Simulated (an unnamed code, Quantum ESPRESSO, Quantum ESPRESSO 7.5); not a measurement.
## Sc2COS MXene, 1 layer: simulated STM images

Wanted: constant-height and constant-current maps of Sc2COS MXene, 1 layer.

Calculated with Quantum ESPRESSO 7.5; plane-wave DFT, PBE, GBRV ultrasoft pseudopotentials (geometry and cross-check by the unnamed code with PAW datasets; geometry under PBE).

### 1. The structure

The cell holds 5 atoms: 1 S, 2 Sc, 1 C and 1 O. Cell: a = 3.226 Å, b = 3.226 Å, c = 21.483 Å, α = 90.0°, β = 90.0°, γ = 120.0°. It derives from Sc2COS. Vacuum lies along c.

### 2. Geometry from the unnamed code

The geometry comes first, from a plane-wave PAW code, so that the later runs on this slab share one structure.

Contents of input.yaml:

```yaml
crystal:
  lattice:
    - [3.22608, 0.0, 0.0]
    - [-1.61304, 2.7938672346, 0.0]
    - [0.0, 0.0, 21.4830368445]
  atoms:
    - { symbol: S, position: [0.3333333333, 0.6666666667, 0.3723868305] }
    - { symbol: Sc, position: [0.6666666667, 0.3333333333, 0.4554883879] }
    - { symbol: C, position: [0.0, 0.0, 0.5147409613] }
    - { symbol: Sc, position: [0.3333333333, 0.6666666667, 0.5739935348] }
    - { symbol: O, position: [0.6666666667, 0.3333333333, 0.6276131695] }
kpoints:
  mp_grid: { grid: [12, 12, 1] }
hamiltonian:
  xc: pbe
scf:
  occupations: { method: fermi_dirac, width: 0.05 }
  convergence: { dr2_threshold: 1.0e-08 }
relax:
  f_tol: 0.02
output:
  write_potential: true
  write_density: true
  volumetric_format: npy
```

Command:

```
dft run input.yaml --threads 2 --pin off --max-ram 4096MiB --backend cpu --events-out ev --progress --plain --runs-dir out
```

Numbers of over 12 decimals in the logs are rounded to 6 here.

What it wrote:

```text
Engine: dft, x86_64-unknown-linux-gnu
Pseudopotentials: kind: paw
Pseudopotential: S, paw, valence charge 6, recommended cutoff 420 eV (normal), S.paw
Pseudopotential: Sc, paw, valence charge 11, recommended cutoff 420 eV (normal), Sc.paw
Pseudopotential: C, paw, valence charge 4, recommended cutoff 420 eV (normal), C.paw
Pseudopotential: O, paw, valence charge 6, recommended cutoff 420 eV (normal), O.paw
Functional definition: PBE
  parameter kappa = 0.804
  parameter beta = 0.066725
  exchange = pbe_x(kappa = kappa, mu = beta*pi^2/3)
  correlation = pbe_c(beta = beta)
Crystal: 5 atoms, lattice volume = 193.632 Å³
Basis set: ecut = 420 eV, 3839 PW (Γ), exchange–correlation on 48×48×288 points (8 copies of the dense FFT grid, shifted against one another)
Bands: 24, of which v1, the nominal top of the filled ones, is band 19 counted from 1 (18 counted from 0)
Symmetry: 6 space group operations
Space group: P3m1 (ITA 156), of the structure as read, at distance tolerance 5.8e-5 Å
k-points: 19 of 144 (time reversal used)
Non-local potential: S, projectors of the file, l = 0: 2, l = 1: 2, l = 2: 2
Non-local potential: Sc, projectors of the file, l = 0: 3, l = 1: 2, l = 2: 3, l = 3: 1
Non-local potential: C, projectors of the file, l = 0: 2, l = 1: 2, l = 2: 1
Non-local potential: O, projectors of the file, l = 0: 2, l = 1: 2, l = 2: 1
PAW form: soft (Blöchl's): semilocal exchange-correlation on the pseudo side does not see the compensation charge
PAW one-centre angular grid: S, 110 points (default); XC on 64 Gauss nodes
PAW one-centre angular grid: Sc, 590 points (default); XC on 64 Gauss nodes
PAW one-centre angular grid: C, 110 points (default); XC on 64 Gauss nodes
PAW one-centre angular grid: O, 110 points (default); XC on 64 Gauss nodes
Initial density: superposition of atomic densities (neutral atoms: chi_scale 0, normalization atom), corrected by the library's trained network
Initial wavefunctions: pseudopotential atomic-orbital guess
Functional: x = pbe(κ = 0.804, μ = 0.219515), c = pbe(β = 0.066725)
SCF iter   1: F=—  HF=-5994.958468 eV  |F-HF|=—  |Δ(HF+E_count)|=         —  Δρ=2.09e-2  dr2=1.10e1  ethr=1.77e-3  ⟨swp⟩=7.4  Hψ=2372  notcnv=0
preconditioner: auto → LDOS  [metal: Δε(μ)=0.012 eV  Ē_g=7.823 eV  σ=0.050 eV  W_gap=0.06  n_scr=14 (ndim 8)  ℏωp=12.5 eV  f_vac=0.605  D(μ)=2.64/eV (n_scr^D=10)  β→1.0]
SCF iter   2: F=—  HF=-5994.732203 eV  |F-HF|=—  |Δ(HF+E_count)|=   2.26e-1  Δρ=1.17e-2  dr2=1.99e0  ethr=1.77e-3  ⟨swp⟩=2.7  Hψ=729  notcnv=0  defer=2
SCF iter   3: F=—  HF=-5994.661041 eV  |F-HF|=—  |Δ(HF+E_count)|=   7.12e-2  Δρ=3.51e-3  dr2=1.72e-1  ethr=1.77e-3  ⟨swp⟩=2.0  Hψ=586  notcnv=0  defer=2
SCF iter   4: F=—  HF=-5994.656240 eV  |F-HF|=—  |Δ(HF+E_count)|=   4.80e-3  Δρ=1.16e-3  dr2=1.26e-2  ethr=4.51e-4  ⟨swp⟩=1.3  Hψ=492  notcnv=0  defer=2
SCF iter   5: F=—  HF=-5994.655962 eV  |F-HF|=—  |Δ(HF+E_count)|=   2.78e-4  Δρ=5.74e-4  dr2=3.13e-3  ethr=3.33e-5  ⟨swp⟩=1.2  Hψ=474  notcnv=0  defer=2
SCF iter   6: F=—  HF=-5994.655851 eV  |F-HF|=—  |Δ(HF+E_count)|=   1.11e-4  Δρ=2.01e-4  dr2=2.91e-4  ethr=8.23e-6  ⟨swp⟩=1.8  Hψ=518  notcnv=0  defer=2
SCF iter   7: F=—  HF=-5994.655849 eV  |F-HF|=—  |Δ(HF+E_count)|=   2.09e-6  Δρ=5.40e-5  dr2=1.02e-5  ethr=7.66e-7  ⟨swp⟩=1.9  Hψ=568  notcnv=0  defer=2
SCF iter   8: F=—  HF=-5994.655823 eV  |F-HF|=—  |Δ(HF+E_count)|=   2.62e-5  Δρ=2.10e-5  dr2=1.87e-6  ethr=2.68e-8  ⟨swp⟩=2.3  Hψ=714  notcnv=0  defer=2
SCF iter   9: F=—  HF=-5994.655812 eV  |F-HF|=—  |Δ(HF+E_count)|=   1.07e-5  Δρ=8.41e-6  dr2=1.92e-7  ethr=4.92e-9  ⟨swp⟩=2.3  Hψ=680  notcnv=0  defer=2
SCF iter  10: F=-5994.655813 eV  HF=-5994.655813 eV  |F-HF|=1.83e-8  |Δ(HF+E_count)|=   1.26e-7  Δρ=1.90e-6  dr2=9.24e-9  ethr=2.63e-11  ⟨swp⟩=8.2  Hψ=3523  notcnv=0
SCF 1 converged in 10 iterations: F = -5994.655813 eV  dr2 = 9.24e-9
  greatest PAW one-centre occupation: 0.998 electrons in one spin orbital (limit 2), on the Sc atom at site 3 (counted from 0), in its partial waves of l = 0
relax step   1: F+E_penalty+E_count = -5994.65581252 eV  Δ(F+E_penalty+E_count) = +0.000e0 eV  max|allowed force component| = 5.096e0 eV/Å  Δτ_max = 0.0000 Å  (10 SCF iters, accepted)
Initial density: handed on by an earlier stage of this run
Initial wavefunctions: those handed on with the density
SCF iter   1: F=—  HF=-5996.079757 eV  |F-HF|=—  |Δ(HF+E_count)|=         —  Δρ=3.13e-2  dr2=7.47e0  ethr=3.10e-3  ⟨swp⟩=5.8  Hψ=1653  notcnv=0
preconditioner: auto → LDOS  [metal: Δε(μ)=0.018 eV  Ē_g=8.212 eV  σ=0.050 eV  W_gap=0.09  n_scr=14 (ndim 8)  ℏωp=12.5 eV  f_vac=0.600  D(μ)=3.03/eV (n_scr^D=10)  β→1.0]
SCF iter   2: F=—  HF=-5995.750082 eV  |F-HF|=—  |Δ(HF+E_count)|=   3.30e-1  Δρ=2.00e-2  dr2=3.35e0  ethr=3.10e-3  ⟨swp⟩=2.6  Hψ=928  notcnv=0  defer=1
SCF iter   3: F=—  HF=-5995.577790 eV  |F-HF|=—  |Δ(HF+E_count)|=   1.72e-1  Δρ=5.58e-3  dr2=1.53e-1  ethr=3.10e-3  ⟨swp⟩=2.2  Hψ=790  notcnv=0  defer=1
SCF iter   4: F=—  HF=-5995.562738 eV  |F-HF|=—  |Δ(HF+E_count)|=   1.51e-2  Δρ=2.66e-3  dr2=3.49e-2  ethr=4.02e-4  ⟨swp⟩=2.3  Hψ=684  notcnv=0  defer=1
SCF iter   5: F=—  HF=-5995.559320 eV  |F-HF|=—  |Δ(HF+E_count)|=   3.42e-3  Δρ=7.60e-4  dr2=8.43e-3  ethr=9.20e-5  ⟨swp⟩=2.1  Hψ=723  notcnv=0  defer=1
SCF iter   6: F=—  HF=-5995.559098 eV  |F-HF|=—  |Δ(HF+E_count)|=   2.21e-4  Δρ=3.60e-4  dr2=6.30e-4  ethr=2.22e-5  ⟨swp⟩=2.3  Hψ=628  notcnv=0  defer=1
SCF iter   7: F=—  HF=-5995.559063 eV  |F-HF|=—  |Δ(HF+E_count)|=   3.57e-5  Δρ=1.04e-4  dr2=6.45e-5  ethr=1.66e-6  ⟨swp⟩=1.9  Hψ=609  notcnv=0  defer=1
SCF iter   8: F=—  HF=-5995.559062 eV  |F-HF|=—  |Δ(HF+E_count)|=   6.96e-7  Δρ=2.02e-5  dr2=6.01e-7  ethr=1.70e-7  ⟨swp⟩=1.9  Hψ=659  notcnv=0  defer=1
SCF iter   9: F=—  HF=-5995.559053 eV  |F-HF|=—  |Δ(HF+E_count)|=   8.93e-6  Δρ=8.56e-6  dr2=7.15e-7  ethr=1.58e-9  ⟨swp⟩=2.3  Hψ=825  notcnv=0  defer=1
SCF iter  10: F=—  HF=-5995.559053 eV  |F-HF|=—  |Δ(HF+E_count)|=   9.93e-8  Δρ=1.39e-6  dr2=1.01e-8  ethr=1.58e-9  ⟨swp⟩=1.0  Hψ=455  notcnv=0  defer=1
SCF iter  11: F=-5995.559053 eV  HF=-5995.559053 eV  |F-HF|=9.32e-9  |Δ(HF+E_count)|=   2.39e-8  Δρ=7.30e-7  dr2=1.36e-9  ethr=2.63e-11  ⟨swp⟩=9.0  Hψ=2998  notcnv=0
SCF 2 converged in 11 iterations: F = -5995.559053 eV  dr2 = 1.36e-9
relax step   2: F+E_penalty+E_count = -5995.55905312 eV  Δ(F+E_penalty+E_count) = -9.032e-1 eV  max|allowed force component| = 2.206e0 eV/Å  Δτ_max = 0.1948 Å  (11 SCF iters, accepted)
SCF iter   1: F=—  HF=-5995.998540 eV  |F-HF|=—  |Δ(HF+E_count)|=         —  Δρ=1.84e-2  dr2=3.98e0  ethr=3.10e-3  ⟨swp⟩=5.4  Hψ=1493  notcnv=0
preconditioner: auto → LDOS  [metal: Δε(μ)=0.095 eV  Ē_g=8.270 eV  σ=0.050 eV  W_gap=0.44  n_scr=14 (ndim 8)  ℏωp=12.5 eV  f_vac=0.599  D(μ)=1.96/eV (n_scr^D=8)  β→1.0]
SCF iter   2: F=—  HF=-5996.055026 eV  |F-HF|=—  |Δ(HF+E_count)|=   5.65e-2  Δρ=2.48e-2  dr2=7.16e0  ethr=3.10e-3  ⟨swp⟩=2.7  Hψ=939  notcnv=0  defer=1
SCF iter   3: F=—  HF=-5995.757073 eV  |F-HF|=—  |Δ(HF+E_count)|=   2.98e-1  Δρ=7.31e-3  dr2=3.75e-1  ethr=3.10e-3  ⟨swp⟩=2.7  Hψ=883  notcnv=0  defer=1
SCF iter   4: F=—  HF=-5995.739259 eV  |F-HF|=—  |Δ(HF+E_count)|=   1.78e-2  Δρ=1.84e-3  dr2=6.73e-3  ethr=9.86e-4  ⟨swp⟩=2.1  Hψ=702  notcnv=0  defer=1
SCF iter   5: F=—  HF=-5995.738623 eV  |F-HF|=—  |Δ(HF+E_count)|=   6.35e-4  Δρ=5.48e-4  dr2=2.63e-3  ethr=1.77e-5  ⟨swp⟩=2.1  Hψ=746  notcnv=0  defer=2
SCF iter   6: F=—  HF=-5995.738665 eV  |F-HF|=—  |Δ(HF+E_count)|=   4.18e-5  Δρ=1.21e-4  dr2=2.87e-5  ethr=6.93e-6  ⟨swp⟩=1.1  Hψ=464  notcnv=0  defer=2
SCF iter   7: F=—  HF=-5995.738690 eV  |F-HF|=—  |Δ(HF+E_count)|=   2.44e-5  Δρ=6.52e-5  dr2=1.16e-5  ethr=7.55e-8  ⟨swp⟩=3.3  Hψ=930  notcnv=0  defer=2
SCF iter   8: F=—  HF=-5995.738692 eV  |F-HF|=—  |Δ(HF+E_count)|=   2.77e-6  Δρ=1.34e-5  dr2=1.39e-6  ethr=3.04e-8  ⟨swp⟩=2.0  Hψ=639  notcnv=0  defer=2
SCF iter   9: F=—  HF=-5995.738684 eV  |F-HF|=—  |Δ(HF+E_count)|=   7.87e-6  Δρ=5.95e-6  dr2=7.08e-8  ethr=3.67e-9  ⟨swp⟩=2.4  Hψ=665  notcnv=0  defer=2
SCF iter  10: F=-5995.738684 eV  HF=-5995.738684 eV  |F-HF|=1.37e-8  |Δ(HF+E_count)|=   4.85e-8  Δρ=1.09e-6  dr2=4.22e-9  ethr=2.63e-11  ⟨swp⟩=9.2  Hψ=3091  notcnv=0
SCF 3 converged in 10 iterations: F = -5995.738684 eV  dr2 = 4.22e-9
relax step   3: F+E_penalty+E_count = -5995.73868450 eV  Δ(F+E_penalty+E_count) = -1.796e-1 eV  max|allowed force component| = 6.100e-1 eV/Å  Δτ_max = 0.1542 Å  (10 SCF iters, accepted)
[...]
relax step   4: F+E_penalty+E_count = -5995.75597036 eV  Δ(F+E_penalty+E_count) = -1.729e-2 eV  max|allowed force component| = 1.249e-1 eV/Å  Δτ_max = 0.0309 Å  (9 SCF iters, accepted)
SCF iter   1: F=—  HF=-5995.757138 eV  |F-HF|=—  |Δ(HF+E_count)|=         —  Δρ=9.84e-4  dr2=1.33e-2  ethr=5.91e-4  ⟨swp⟩=1.3  Hψ=771  notcnv=0  defer=2
preconditioner: auto → LDOS  [metal: Δε(μ)=0.117 eV  Ē_g=8.158 eV  σ=0.050 eV  W_gap=0.45  n_scr=14 (ndim 8)  ℏωp=12.5 eV  f_vac=0.602  D(μ)=2.74/eV (n_scr^D=10)  β→1.0]
SCF iter   2: F=—  HF=-5995.756766 eV  |F-HF|=—  |Δ(HF+E_count)|=   3.72e-4  Δρ=6.23e-4  dr2=1.93e-3  ethr=3.51e-5  ⟨swp⟩=1.1  Hψ=610  notcnv=0  defer=2
SCF iter   3: F=—  HF=-5995.756639 eV  |F-HF|=—  |Δ(HF+E_count)|=   1.27e-4  Δρ=2.14e-4  dr2=2.11e-4  ethr=5.07e-6  ⟨swp⟩=2.0  Hψ=607  notcnv=0  defer=2
SCF iter   4: F=—  HF=-5995.756624 eV  |F-HF|=—  |Δ(HF+E_count)|=   1.56e-5  Δρ=5.08e-5  dr2=1.49e-5  ethr=5.56e-7  ⟨swp⟩=2.0  Hψ=656  notcnv=0  defer=2
SCF iter   5: F=—  HF=-5995.756606 eV  |F-HF|=—  |Δ(HF+E_count)|=   1.77e-5  Δρ=1.29e-5  dr2=3.01e-7  ethr=3.92e-8  ⟨swp⟩=2.2  Hψ=608  notcnv=0  defer=2
SCF iter   6: F=—  HF=-5995.756600 eV  |F-HF|=—  |Δ(HF+E_count)|=   5.70e-6  Δρ=5.08e-6  dr2=7.45e-8  ethr=7.91e-10  ⟨swp⟩=2.1  Hψ=728  notcnv=0  defer=2
SCF iter   7: F=-5995.756600 eV  HF=-5995.756600 eV  |F-HF|=1.34e-8  |Δ(HF+E_count)|=   9.92e-8  Δρ=1.31e-6  dr2=3.69e-9  ethr=2.63e-11  ⟨swp⟩=7.6  Hψ=3235  notcnv=0
SCF 5 converged in 7 iterations: F = -5995.756600 eV  dr2 = 3.69e-9
relax step   5: F+E_penalty+E_count = -5995.75660038 eV  Δ(F+E_penalty+E_count) = -6.300e-4 eV  max|allowed force component| = 1.749e-2 eV/Å  Δτ_max = 0.0090 Å  (7 SCF iters, accepted)
NSCF: frozen V_eff on 19 k-points
the band table was solved once a step of the walk had ended and its energy, with any forces and stress, was formed, with the checks that follow a solve (2475 applications of the Hamiltonian). They found nothing against the state; the energy, forces and stress were not computed again (output.eigenvalues in the input reference)
WARN: The output density's exchange-correlation potential varies sharply where the density is thin. Do not read a vacuum level from v_tot or v_xc, or from such a field of the output density. On a cell that repeats whose density bears no net charge and no dipole along the vacuum's axis use v_es (v_loc + v_h of the components); under efield.dipole_correction with no amplitude use v_es + v_field, which holds any externa [...]
SCF converged after 7 iterations
Free energy (F): -5995.756600 eV
Harris-Foulkes:  -5995.756600 eV  (|F-HF|=1.34e-8)
Internal energy: -5995.731849 eV  (E = F + TS)
E sigma→0 (E₀):  -5995.744225 eV
Entropy (-TS):   -0.024751 eV (-4.950 meV/atom)
Fermi energy:    -0.972484 eV
--- Per-component energies (eV) ---
  E_band       = -647.842497
  E_kinetic    = 894.912939
  E_local      = -26264.312750  (includes V_loc(G=0)·N_el)
  E_nonlocal   = 265.123577
  E_hartree    = 12617.575269
  E_xc         = -429.859501
  E_vxc        = -502.397502  (∫ρ·V_xc dr)
  E_paw        = -2766.466810  (= ΣΔE_a)
  E_vpaw       = -276.324266  (= ΣTr[D̂ρ^β])
  E_aug_tail   = 0.002475  (compensation charges beyond the density's cutoff)
  E_ewald      = 9687.292952
  E_smearing   = -0.024751  (= −TS)
  E_closure    = -0.000000  (closes the sum)
  Σ components = -5995.756600   (vs F -5995.756600, Δ=0.00e0)
--- Forces (eV/Å), atoms counted from 1 ---
  atom   1  S      0.00000000    -0.00000000    -0.01116422
  atom   2  Sc    -0.00000000     0.00000000     0.01290082
  atom   3  C     -0.00000000     0.00000000     0.00476493
  atom   4  Sc    -0.00000000     0.00000000     0.01100274
  atom   5  O      0.00000000    -0.00000000    -0.01748616
  max |Σ_I F_I| component: 1.81e-5 eV/Å
--- Band table (eV; the first three rows and the last of 19) ---
  k-point 0: bands = [... 15 lower, -1.2909, -1.0665, -1.0665, 0.7071, 0.7071, 2.6583, 2.8358, 2.8358, ... 1 higher]
  k-point 1: bands = [... 15 lower, -1.6490, -1.0634, -0.8609, 0.1456, 0.4961, 2.6168, 2.9496, 3.0018, ... 1 higher]
  k-point 2: bands = [... 15 lower, -2.1114, -1.0921, -1.0815, -0.7170, 0.0877, 2.2851, 3.1306, 3.2356, ... 1 higher]
  k-point 18: bands = [... 15 lower, -3.2682, -2.8075, -2.3186, -1.9239, -1.6273, 2.7581, 3.5747, 3.6202, ... 1 higher]
--- Relaxed structure (5 steps of the walk, 5 accepted, 0 SCFs on fresh bases) ---
  F+E_penalty+E_count = -5995.75660038 eV   max|allowed force component| = 1.749e-2 eV/Å
  atoms:
    - { symbol: S, position: [0.333333, 0.666667, 0.370234] }
    - { symbol: Sc, position: [0.666667, 0.333333, 0.450362] }
    - { symbol: C, position: [-1.1276322666739509e-18, 0, 0.510165] }
    - { symbol: Sc, position: [0.333333, 0.666667, 0.589220] }
    - { symbol: O, position: [0.666667, 0.333333, 0.624242] }
```

It took 8.2 s on 2 threads of AMD EPYC 9R45, shared host; peak memory 0.51 GiB; 16 s of CPU time.

Relaxation path:

```csv
step,energy less that of the first step (eV),largest force component (eV/Å)
1,0.0000,5.0963
2,-0.9032,2.2062
3,-1.0829,0.6100
4,-1.1002,0.1249
5,-1.1008,0.0175
```

The atoms that moved most (Å):

```csv
atom,dx,dy,dz,length
Sc4,0.000,0.000,0.327,0.327
Sc2,0.000,0.000,-0.110,0.110
C3,0.000,0.000,-0.098,0.098
O5,0.000,0.000,-0.072,0.072
S1,0.000,0.000,-0.046,0.046
```

Final coordinates:

```xyz
5
Lattice="3.2261 0.0000 0.0000 -1.6130 2.7939 0.0000 0.0000 0.0000 21.4830" Properties=species:S:1:pos:R:3
S     0.0000    1.8626    7.9538
Sc    1.6130    0.9313    9.6751
C     0.0000    0.0000   10.9599
Sc    0.0000    1.8626   12.6582
O     1.6130    0.9313   13.4106
```

The relaxation lowers the energy by 220 meV an atom.

Read from the output:

```
free energy             : -5995.7566 eV
energy at zero smearing : -5995.7442 eV
smearing term TS        : 0.02475 eV
Fermi energy            : -0.9725 eV
symmetry operations     : 6
```

[end of part 1 of 4]

[Logs are printed without paths, hosts, clocks, repeated set-up lines and the standing remarks that a program may print on its own settings, such as how far it seeks lower states.]

[Hosts, paths, dates, database ids (printed as entryN), source tags and the programs' standing remarks are cut or masked in the printed files.]

[Maps of the electrostatic potential energy from the unnamed code leave out the sawtooth potential of an applied field or a dipole correction, so their vacuum need not be flat; planar profiles and work functions include it.]
